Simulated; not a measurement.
## Quasiparticle gap of OsClF (1T monolayer (Janus))

How far does one-shot GW move the PBEsol gap of OsClF (1T monolayer (Janus))?

Calculated with an electronic-structure code; PBEsol, then G0W0 on it, plane waves, PAW.

**1. The structure**

The cell holds 3 atoms: 1 Os, 1 F and 1 Cl. Cell: a = 3.209 Å, b = 3.209 Å, c = 32.400 Å, α = 90.0°, β = 90.0°, γ = 120.0°. Vacuum lies along c.

The start is a generated structure, not a measured one. In the band run's own cell and settings the largest force is 0.25 eV/Å. Spin-orbit coupling is left out unless a step names it. The default PAW set here is soft_2. Its files were made with PBE. The Coulomb interaction is cut off across the vacuum.

**2. Relaxation**

The structure is relaxed first.

This step: DFT, PBEsol, plane waves, PAW.

File input.yaml:

```yaml
crystal:
  lattice:
    - [3.20851698, 0.0, 0.0]
    - [-1.60425849, 2.7786572132, 0.0]
    - [0.0, 0.0, 32.4]
  atoms:
    - { symbol: Os, position: [0.0, 0.0, 0.5] }
    - { symbol: F, position: [0.3333333333, 0.6666666667, 0.5402389649] }
    - { symbol: Cl, position: [0.6666666667, 0.3333333333, 0.4597610351] }
  periodic: [true, true, false]
kpoints:
  mp_grid: { grid: [9, 9, 1] }
hamiltonian:
  xc: pbesol
scf:
  occupations: { method: fermi_dirac, width: 0.02 }
relax:
  f_tol: 0.01
  max_steps: 100
  cell: {}
```

Run with:

```sh
$ dft run input.yaml --threads 8 --pin off --max-ram 13824MiB --backend cpu --events-out ev --progress --plain --runs-dir out
```

Numbers of over 12 decimals in the logs are rounded to 6 here.

Log:

```text
Engine: dft, aarch64-unknown-linux-gnu
Pseudopotentials: kind: paw
Pseudopotential: Os, paw, valence charge 16, recommended cutoff 420 eV (normal), Os.paw
Pseudopotential: F, paw, valence charge 7, recommended cutoff 420 eV (normal), F.paw
Pseudopotential: Cl, paw, valence charge 7, recommended cutoff 420 eV (normal), Cl.paw
Functional definition: PBEsol
  exchange = pbesol_x
  correlation = pbesol_c
Crystal: 3 atoms, lattice volume = 288.858 Å³
Basis set: ecut = 420 eV, 5737 PW (Γ), exchange–correlation on 48×48×450 points (8 copies of the dense FFT grid, shifted against one another)
Bands: 19, of which v1, the nominal top of the filled ones, is band 15 counted from 1 (14 counted from 0)
Symmetry: 6 space group operations
Space group: P3m1 (ITA 156), of the structure as read, at distance tolerance 6.6e-5 Å
k-points: 12 of 81 (time reversal used)
Non-local potential: Os, projectors of the file, l = 0: 3, l = 1: 2, l = 2: 2, l = 3: 1
Non-local potential: F, projectors of the file, l = 0: 2, l = 1: 2, l = 2: 1
Non-local potential: Cl, projectors of the file, l = 0: 2, l = 1: 2, l = 2: 2
PAW form: soft (Blöchl's): semilocal exchange-correlation on the pseudo side does not see the compensation charge
PAW frozen core: Os, regenerated for the run's functional, and the local potential with it (the file was generated under x = pbe(κ = 0.804, μ = 0.219515), c = pbe(β = 0.066725))
PAW frozen core: F, regenerated for the run's functional, and the local potential with it (the file was generated under x = pbe(κ = 0.804, μ = 0.219515), c = pbe(β = 0.066725))
PAW frozen core: Cl, regenerated for the run's functional, and the local potential with it (the file was generated under x = pbe(κ = 0.804, μ = 0.219515), c = pbe(β = 0.066725))
PAW one-centre angular grid: Os, 590 points (default); XC on 64 Gauss nodes
PAW one-centre angular grid: F, 110 points (default); XC on 64 Gauss nodes
PAW one-centre angular grid: Cl, 110 points (default); XC on 64 Gauss nodes
Initial density: superposition of atomic densities (neutral atoms: chi_scale 0, normalization atom), corrected by the library's trained network
Initial wavefunctions: pseudopotential atomic-orbital guess
Functional: x = pbesol(κ = 0.804, μ = 0.123457), c = pbesol(β = 0.046)
SCF iter   1: F=—  HF=-13109.277962 eV  |F-HF|=—  |Δ(HF+E_count)|=         —  Δρ=6.93e-3  dr2=2.12e-1  ethr=1.77e-3  ⟨swp⟩=15.4  Hψ=2139  notcnv=0
preconditioner: auto → Resta (q_TF=auto, 1.871 Å⁻¹)  ε∞=2.1  [insulator: Δε(μ)=0.760 eV  Ē_g=9.394 eV  σ=0.020 eV  W_gap=1.00  n_scr=18 (ndim 8)  ℏωp=9.8 eV  f_vac=0.818  D(μ)=0.00/eV (n_scr^D=0)  ε∞_Penn≈2.1  vacuum switching on, ρ_ref=6.4e-3 e/Å³]
SCF iter   2: F=—  HF=-13109.251363 eV  |F-HF|=—  |Δ(HF+E_count)|=   2.66e-2  Δρ=4.31e-3  dr2=8.63e-2  ethr=7.07e-4  ⟨swp⟩=4.0  Hψ=587  notcnv=0
SCF iter   3: F=—  HF=-13109.236813 eV  |F-HF|=—  |Δ(HF+E_count)|=   1.45e-2  Δρ=1.24e-3  dr2=7.34e-3  ethr=2.88e-4  ⟨swp⟩=3.3  Hψ=447  notcnv=0
SCF iter   4: F=—  HF=-13109.237532 eV  |F-HF|=—  |Δ(HF+E_count)|=   7.18e-4  Δρ=9.09e-4  dr2=2.93e-3  ethr=2.45e-5  ⟨swp⟩=4.3  Hψ=639  notcnv=0
SCF iter   5: F=—  HF=-13109.237423 eV  |F-HF|=—  |Δ(HF+E_count)|=   1.09e-4  Δρ=2.80e-4  dr2=4.11e-4  ethr=9.76e-6  ⟨swp⟩=3.0  Hψ=454  notcnv=0
SCF iter   6: F=—  HF=-13109.237510 eV  |F-HF|=—  |Δ(HF+E_count)|=   8.71e-5  Δρ=8.78e-5  dr2=2.90e-5  ethr=1.37e-6  ⟨swp⟩=3.9  Hψ=511  notcnv=0
SCF iter   7: F=—  HF=-13109.237405 eV  |F-HF|=—  |Δ(HF+E_count)|=   1.05e-4  Δρ=2.40e-5  dr2=1.65e-6  ethr=9.67e-8  ⟨swp⟩=3.6  Hψ=524  notcnv=0
SCF iter   8: F=-13109.237408 eV  HF=-13109.237408 eV  |F-HF|=1.16e-7  |Δ(HF+E_count)|=   2.51e-6  Δρ=5.46e-6  dr2=6.86e-8  ethr=3.33e-10  ⟨swp⟩=5.8  Hψ=1410  notcnv=0
SCF 1 converged in 8 iterations: F = -13109.237408 eV  dr2 = 6.86e-8
  greatest PAW one-centre occupation: 1.000 electrons in one spin orbital (limit 2), on the Os atom at site 0 (counted from 0), in its partial waves of l = 0
relax step   1: F+E_penalty+E_count = -13109.23740783 eV  Δ(F+E_penalty+E_count) = +0.000e0 eV  max|allowed force component| = 2.189e0 eV/Å  Δτ_max = 0.0000 Å  P = +4.087 N/m  Ω = 288.858 Å³  fix = [c, alpha, beta]  reactions: c +0.000 N/m  (8 SCF iters, dr2 threshold 1.00e-7 eV, accepted)
[... from here on, the SCF cycles and remarks between the steps are left out ...]
relax step   2: F+E_penalty+E_count = -13109.70155322 eV  Δ(F+E_penalty+E_count) = -4.641e-1 eV  max|allowed force component| = 3.798e-1 eV/Å  Δτ_max = 0.1801 Å  P = +0.862 N/m  Ω = 316.978 Å³  energy of the carried Pulay correction = -8.262e-3 eV  fix = [c, alpha, beta]  reactions: c +0.000 N/m  (8 SCF iters, dr2 threshold 3.00e-7 eV, accepted)
relax step   3: F+E_penalty+E_count = -13109.73219084 eV  Δ(F+E_penalty+E_count) = -3.064e-2 eV  max|allowed force component| = 4.683e-1 eV/Å  Δτ_max = 0.0807 Å  P = +0.292 N/m  Ω = 327.000 Å³  energy of the carried Pulay correction = -1.103e-2 eV  fix = [c, alpha, beta]  reactions: c +0.000 N/m  (8 SCF iters, dr2 threshold 3.00e-7 eV, accepted)
relax step   4: F+E_penalty+E_count = -13109.73644786 eV  Δ(F+E_penalty+E_count) = -4.257e-3 eV  max|allowed force component| = 4.139e-2 eV/Å  Δτ_max = 0.0157 Å  P = +0.202 N/m  Ω = 327.832 Å³  energy of the carried Pulay correction = -1.125e-2 eV  fix = [c, alpha, beta]  reactions: c +0.000 N/m  (7 SCF iters, dr2 threshold 3.00e-7 eV, accepted)
relax step   5: F+E_penalty+E_count = -13109.73652419 eV  Δ(F+E_penalty+E_count) = -7.633e-5 eV  max|allowed force component| = 3.676e-3 eV/Å  Δτ_max = 0.0028 Å  P = +0.025 N/m  Ω = 328.172 Å³  energy of the carried Pulay correction = -1.134e-2 eV  fix = [c, alpha, beta]  reactions: c +0.000 N/m  (5 SCF iters, dr2 threshold 1.07e-7 eV, accepted)
relax step   6: F+E_penalty+E_count = -13109.76498966 eV  Δ(F+E_penalty+E_count) = -2.847e-2 eV  max|allowed force component| = 6.563e-3 eV/Å  Δτ_max = 0.0000 Å  P = +0.588 N/m  Ω = 328.172 Å³  fix = [c, alpha, beta]  reactions: c +0.000 N/m  stress off target by 5.88e-1 N/m on what of the cell is left free  SCF on the basis re-selected at this cell (its energy is not comparable with the rows above)  (9 SCF iters)
relax step   7: F+E_penalty+E_count = -13109.76592427 eV  Δ(F+E_penalty+E_count) = -9.346e-4 eV  max|allowed force component| = 9.091e-3 eV/Å  Δτ_max = 0.0114 Å  P = +0.070 N/m  Ω = 331.093 Å³  energy of the carried Pulay correction = -8.084e-4 eV  fix = [c, alpha, beta]  reactions: c +0.000 N/m  (6 SCF iters, dr2 threshold 3.00e-7 eV, accepted)
relax step   8: F+E_penalty+E_count = -13109.76585483 eV  Δ(F+E_penalty+E_count) = +6.944e-5 eV  max|allowed force component| = 5.122e-4 eV/Å  Δτ_max = 0.0008 Å  P = +0.001 N/m  Ω = 331.398 Å³  energy of the carried Pulay correction = -8.967e-4 eV  fix = [c, alpha, beta]  reactions: c +0.000 N/m  (6 SCF iters, dr2 threshold 7.61e-9 eV, accepted)
relax step   9: F+E_penalty+E_count = -13109.76677630 eV  Δ(F+E_penalty+E_count) = -9.215e-4 eV  max|allowed force component| = 4.673e-4 eV/Å  Δτ_max = 0.0000 Å  P = +0.007 N/m  Ω = 331.398 Å³  fix = [c, alpha, beta]  reactions: c +0.000 N/m  stress off target by 6.55e-3 N/m on what of the cell is left free  SCF on the basis re-selected at this cell (its energy is not comparable with the rows above)  (7 SCF iters)
basis re-selected at this cell: Δ(F+E_penalty+E_count) = -9.215e-4 eV, ΔP = +0.006 N/m vs the last step (what re-selecting the basis moved, of the pressure what is left beyond the Pulay correction that the steps carried, after the strain that the cell walked since its last selection, with what the two solves' SCF thresholds leave and, on support functions, any second-order correction that the steps lacked; it is no m [...]
SCF converged after 7 iterations
Free energy (F): -13109.766776 eV
Harris-Foulkes:  -13109.766776 eV  (|F-HF|=4.55e-8)
Internal energy: -13109.766776 eV  (E = F + TS)
E sigma→0 (E₀):  -13109.766776 eV
Fermi energy:    -4.193291 eV
--- Per-component energies (eV) ---
  E_band       = -755.618020
  E_kinetic    = 936.970003
  E_local      = -58681.991109  (includes V_loc(G=0)·N_el)
  E_nonlocal   = 104.222139
  E_hartree    = 28833.289659
  E_xc         = -448.608659
  E_vxc        = -504.918634  (∫ρ·V_xc dr)
  E_paw        = -9716.159864  (= ΣΔE_a)
  E_vpaw       = -276.482227  (= ΣTr[D̂ρ^β])
  E_aug_tail   = 0.002087  (compensation charges beyond the density's cutoff)
  E_ewald      = 25862.140160
  E_core_change = 0.368808  (= ΣΔE_core)
  E_smearing   = -0.000000  (= −TS)
  E_closure    = 0.000000  (closes the sum)
  Σ components = -13109.766776   (vs F -13109.766776, Δ=0.00e0)
--- Forces (eV/Å), atoms counted from 1 ---
  atom   1  Os    -0.00000000     0.00000000     0.00046683
  atom   2  F      0.00000000     0.00000000    -0.00014769
  atom   3  Cl    -0.00000000     0.00000000    -0.00032049
  max |Σ_I F_I| component: 1.35e-6 eV/Å
--- 2D stress c σ (N/m, compression-positive) ---
        0.006552       0.000000      -0.000000
        0.000000       0.006552      -0.000000
       -0.000000      -0.000000       0.000000
  P = ½ c Tr σ = 0.0066 N/m
--- Relaxed structure (7 steps of the walk, 7 accepted, 2 SCFs on fresh bases) ---
  F+E_penalty+E_count = -13109.76677630 eV   max|allowed force component| = 4.673e-4 eV/Å   (the final SCF, on the basis selected at the relaxed cell)
  cell:  # Å, volume = 331.3982 Å³
    - [3.436666, 0, 0]
    - [-1.718333, 2.976240, 0]
    - [0, 0, 32.4]
  atoms:
    - { symbol: Os, position: [-1.362309099835958e-19, 0, 0.499878] }
    - { symbol: F, position: [0.333333, 0.666667, 0.532473] }
    - { symbol: Cl, position: [0.666667, 0.333333, 0.467649] }
```

Elapsed: 16 s, on 8 threads of Arm Neoverse N1, shared host; peak memory 0.69 GiB; 1.8 min of CPU time.

Step by step:

```tsv
step	energy less that of the first step (eV)	largest force component (eV/Å)	volume (Å³)
1	0.0000	2.1889	288.86
2	-0.4641	0.3798	316.98
3	-0.4948	0.4683	327.00
4	-0.4990	0.0414	327.83
5	-0.4991	0.0037	328.17
6*	-0.5276	0.0066	328.17
7	-0.5285	0.0091	331.09
8	-0.5284	0.0005	331.40
9*	-0.5294	0.0005	331.40
```

Relaxation steps marked * repeat the geometry before them on a plane-wave basis chosen anew for their cell, so energy and pressure can jump there.

Forces are held to the 6 operations that the run works with; a distortion that breaks them can't arise in this run.

```tsv
cell as run	before	after	change
a (Å)	3.209	3.437	+7.1 %
b (Å)	3.209	3.437	+7.1 %
```

The atoms that moved most (Å, along periodic axes as changes of fractional coordinates times the final cell, across vacuum about the mean position):

```tsv
atom	dx	dy	dz	length
Cl3	0.000	0.000	0.256	0.256
F2	0.000	0.000	-0.252	0.252
```

Final coordinates:

```
Os F Cl
1.0
     3.43667    0.00000    0.00000
    -1.71833    2.97624    0.00000
     0.00000    0.00000   32.40000
Os F Cl
1 1 1
Cartesian
  0.0000 0.0000 16.1961
  0.0000 1.9842 17.2521
  1.7183 0.9921 15.1518
```

**3. The PBEsol band structure**

Levels along a band path and on the mesh show where this functional puts the band edges.

The cell differs from the one that the last finished run ended in (c 32.400 → 27.400 Å).

File input.yaml:

```yaml
crystal:
  lattice:
    - [3.436665523, 0.0, 0.0]
    - [-1.7183327615, 2.9762396473, 0.0]
    - [0.0, 0.0, 27.4]
  atoms:
    - { symbol: Os, position: [0.0, 0.0, 0.4997844686] }
    - { symbol: F, position: [0.3333333333, 0.6666666667, 0.5383268883] }
    - { symbol: Cl, position: [0.6666666667, 0.3333333333, 0.4616731117] }
  periodic: [true, true, false]
kpoints:
  mp_grid: { grid: [6, 6, 1] }
  band_path:
    path:
      - [0, 0, 0]
      - [0.5, 0, 0]
      - [0.3333333333333, 0.3333333333333, 0]
      - [0, 0, 0]
    npoints: 10
hamiltonian:
  xc: pbesol
scf:
  occupations: { method: fermi_dirac, width: 0.02 }
  n_extra_bands: 5
output:
  eigenvalues: true
  forces: true
  stress: true
  write_density: true
  write_potential: true
  elf: true
  volumetric_format: npy
```

Log:

```text
[...]
Crystal: 3 atoms, lattice volume = 280.257 Å³
Basis set: ecut = 420 eV, 5431 PW (Γ), exchange–correlation on 48×48×384 points (8 copies of the dense FFT grid, shifted against one another)
Bands: 20, of which v1, the nominal top of the filled ones, is band 15 counted from 1 (14 counted from 0)
Symmetry: 6 space group operations
[...]
k-points: 7 of 36 (time reversal used)
[...]
SCF iter   1: F=—  HF=-13109.786313 eV  |F-HF|=—  |Δ(HF+E_count)|=         —  Δρ=5.48e-3  dr2=1.16e-1  ethr=1.77e-3  ⟨swp⟩=14.1  Hψ=1243  notcnv=0
[...]
SCF iter   9: F=-13109.766668 eV  HF=-13109.766668 eV  |F-HF|=3.24e-10  |Δ(HF+E_count)|=   8.13e-8  Δρ=1.54e-6  dr2=3.76e-9  ethr=3.33e-10  ⟨swp⟩=26.3  Hψ=1488  notcnv=0
SCF 1 converged in 9 iterations: F = -13109.766668 eV  dr2 = 3.76e-9
[...]
NSCF: frozen V_eff on 31 k-points
WARN: The output density's exchange-correlation potential varies sharply where the density is thin. Do not read a vacuum level from v_tot or v_xc, or from such a field of the output density. On a cell that repeats whose density bears no net charge and no dipole along the vacuum's axis use v_es (v_loc + v_h of the components); under efield.dipole_correction with no amplitude use v_es + v_field, which holds any externa [...]
SCF converged after 9 iterations
Free energy (F): -13109.766668 eV
[...]
Internal energy: -13109.766668 eV  (E = F + TS)
E sigma→0 (E₀):  -13109.766668 eV
Fermi energy:    -4.172578 eV
[...]
--- Forces (eV/Å), atoms counted from 1 ---
  atom   1  Os    -0.00000000     0.00000000     0.00640275
  atom   2  F     -0.00000000     0.00000000    -0.00361009
  atom   3  Cl    -0.00000000     0.00000000    -0.00276768
  max |Σ_I F_I| component: 2.50e-5 eV/Å
--- 2D stress c σ (N/m, compression-positive) ---
        0.004977      -0.000000       0.000000
       -0.000000       0.004977       0.000000
        0.000000       0.000000       0.000000
  P = ½ c Tr σ = 0.0050 N/m
--- Band table (eV; the first three rows and the last of 7) ---
  k-point 0: bands = [... 11 lower, -9.8817, -6.3363, -6.3363, -4.9457, -2.2990 (-2.2990°), -2.2990 (-2.2990°), -2.1510 (-2.1510°), -0.7838, ... 1 higher]
  k-point 1: bands = [... 11 lower, -9.7138, -6.2786, -5.9646, -4.8825, -3.0113, -2.4101, -1.4156 (-1.4157°), -0.2611, ... 1 higher]
  k-point 2: bands = [... 11 lower, -9.8187, -6.1912, -5.4334, -5.2259, -3.3375, -2.5145, 0.2193 (0.2192°), 0.3934, ... 1 higher]
  k-point 6: bands = [... 11 lower, -10.5763, -5.8722, -5.6769, -5.2242, -3.2444, -2.4931, 1.0355, 2.2163, ... 1 higher]
  ° read free of the cell's end (the report's vacuum.weakly_bound_levels)
```

Run time: 3.7 s. Hardware: 8 threads; peak memory 0.61 GiB; 22 s of CPU time.

Numbers from this step:

```
filled bands                    : 15
gap                             : 1.373 eV
valence top at                  : k = (0.150, 0.000, 0.000)
conduction bottom at            : k = (0.233, 0.233, 0.000)
least direct gap                : 1.742 eV
cell height                     : 27.40 Å
thickness between outer atoms   : 2.100 Å
ionisation potential (top face) : 5.525 eV
electron affinity (top face)    : 4.153 eV
```

Over mesh and path the gap is 1.373 eV, from k = (0.150, 0.000, 0.000) to k = (0.233, 0.233, 0.000). The least direct gap found is 1.742 eV, at k = (0.200, 0.200, 0.000). On the 6×6×1 mesh alone the same run gives 1.424 eV, so that mesh misses an edge of PBEsol: 1.424 − 1.373 = +0.051 eV. The program's warnings for this run: xc potential rough in thin density.

Electronic bands along the path, in eV, zero at the top of the highest nominally filled band:

```tsv
point	band 12	band 13	band 14	band 15	band 16	band 17	band 18	band 19
Γ	-5.01	-1.46	-1.46	-0.07	2.58	2.58	2.72	4.09
halfway	-4.81	-1.37	-0.79	-0.15	1.63	2.39	4.26	5.07
M	-5.24	-1.25	-0.50	-0.38	1.42	2.37	4.88	6.16
halfway	-5.35	-1.07	-0.60	-0.44	1.50	2.35	5.31	6.84
K	-5.70	-1.00	-0.80	-0.35	1.63	2.38	5.91	7.09
halfway	-4.81	-1.14	-0.80	-0.23	1.53	2.20	4.77	5.31
Γ	-5.01	-1.46	-1.46	-0.07	2.58	2.58	2.72	4.09
```

Valence density in the ca plane at fractional y = 0.000, with atoms of Os within 0.2 Å of it. It is the smooth field of the valence electrons, not physical close to the nuclei.

Values in e/Å³, 5 rows by 16 columns, each cell a mean:
```
0.0 0.0 0.0 0.0 0.0 0.0 0.0 0.4 4.5 2.3 0.1 0.0 0.0 0.0 0.0 0.0
0.0 0.0 0.0 0.0 0.0 0.0 0.0 0.3 0.6 0.3 0.1 0.0 0.0 0.0 0.0 0.0
0.0 0.0 0.0 0.0 0.0 0.0 0.1 0.4 0.3 0.2 0.1 0.0 0.0 0.0 0.0 0.0
0.0 0.0 0.0 0.0 0.0 0.0 0.0 0.3 1.2 0.6 0.1 0.0 0.0 0.0 0.0 0.0
0.0 0.0 0.0 0.0 0.0 0.0 0.0 0.4 5.7 3.0 0.1 0.0 0.0 0.0 0.0 0.0
```
Columns run along c (16.0 Å, from fractional 0.19 to 0.77 of the cell), rows up along a (3.4 Å). Atoms in or near the plane, at fractional coordinates: Os at (0.50, 0.00).

Electrostatic potential energy in the ca plane at fractional y = 0.000, with atoms of Os within 0.2 Å of it. With pseudopotentials it is smooth inside the atoms' cores, unlike the true potential.

Values in eV, 5 rows by 16 columns, each cell a mean:
```
 -1  -1  -1  -1  -1  -1  -1  -7 -38 -27  -2   0   1   1   1   1
 -1  -1  -1  -1  -1  -1  -1  -6 -13  -8  -1   1   1   1   1   1
 -1  -1  -1  -1  -1  -1  -2  -8  -6  -3   0   1   1   1   1   1
 -1  -1  -1  -1  -1  -1  -1  -5 -21 -13  -1   1   1   1   1   1
 -1  -1  -1  -1  -1  -1  -1  -8 -40 -30  -2   0   1   1   1   1
```
Columns run along c (16.0 Å, from fractional 0.19 to 0.77 of the cell; values clipped at the 3rd and 97th percentile), rows up along a (3.4 Å). Atoms in or near the plane, at fractional coordinates: Os at (0.50, 0.00).

(Part 1 of 2 ends here.)

[Paths, hosts, dates, memory and timing lines, banners, echoed tables and standing remarks are left out of the program output.]

[Logs are printed without paths, hosts, clocks, repeated set-up lines and the standing remarks that a program may print on its own settings, such as how far it seeks lower states.]

[Runs of the session that timed out or met a known fault of the program may be left out.]

[Cells called generated may have been cut or substituted from an entry of the Crystallography Open Database or the Materials Project.]

[Hosts, paths, dates, database ids (printed as entryN), source tags and the programs' standing remarks are cut or masked in the printed files.]
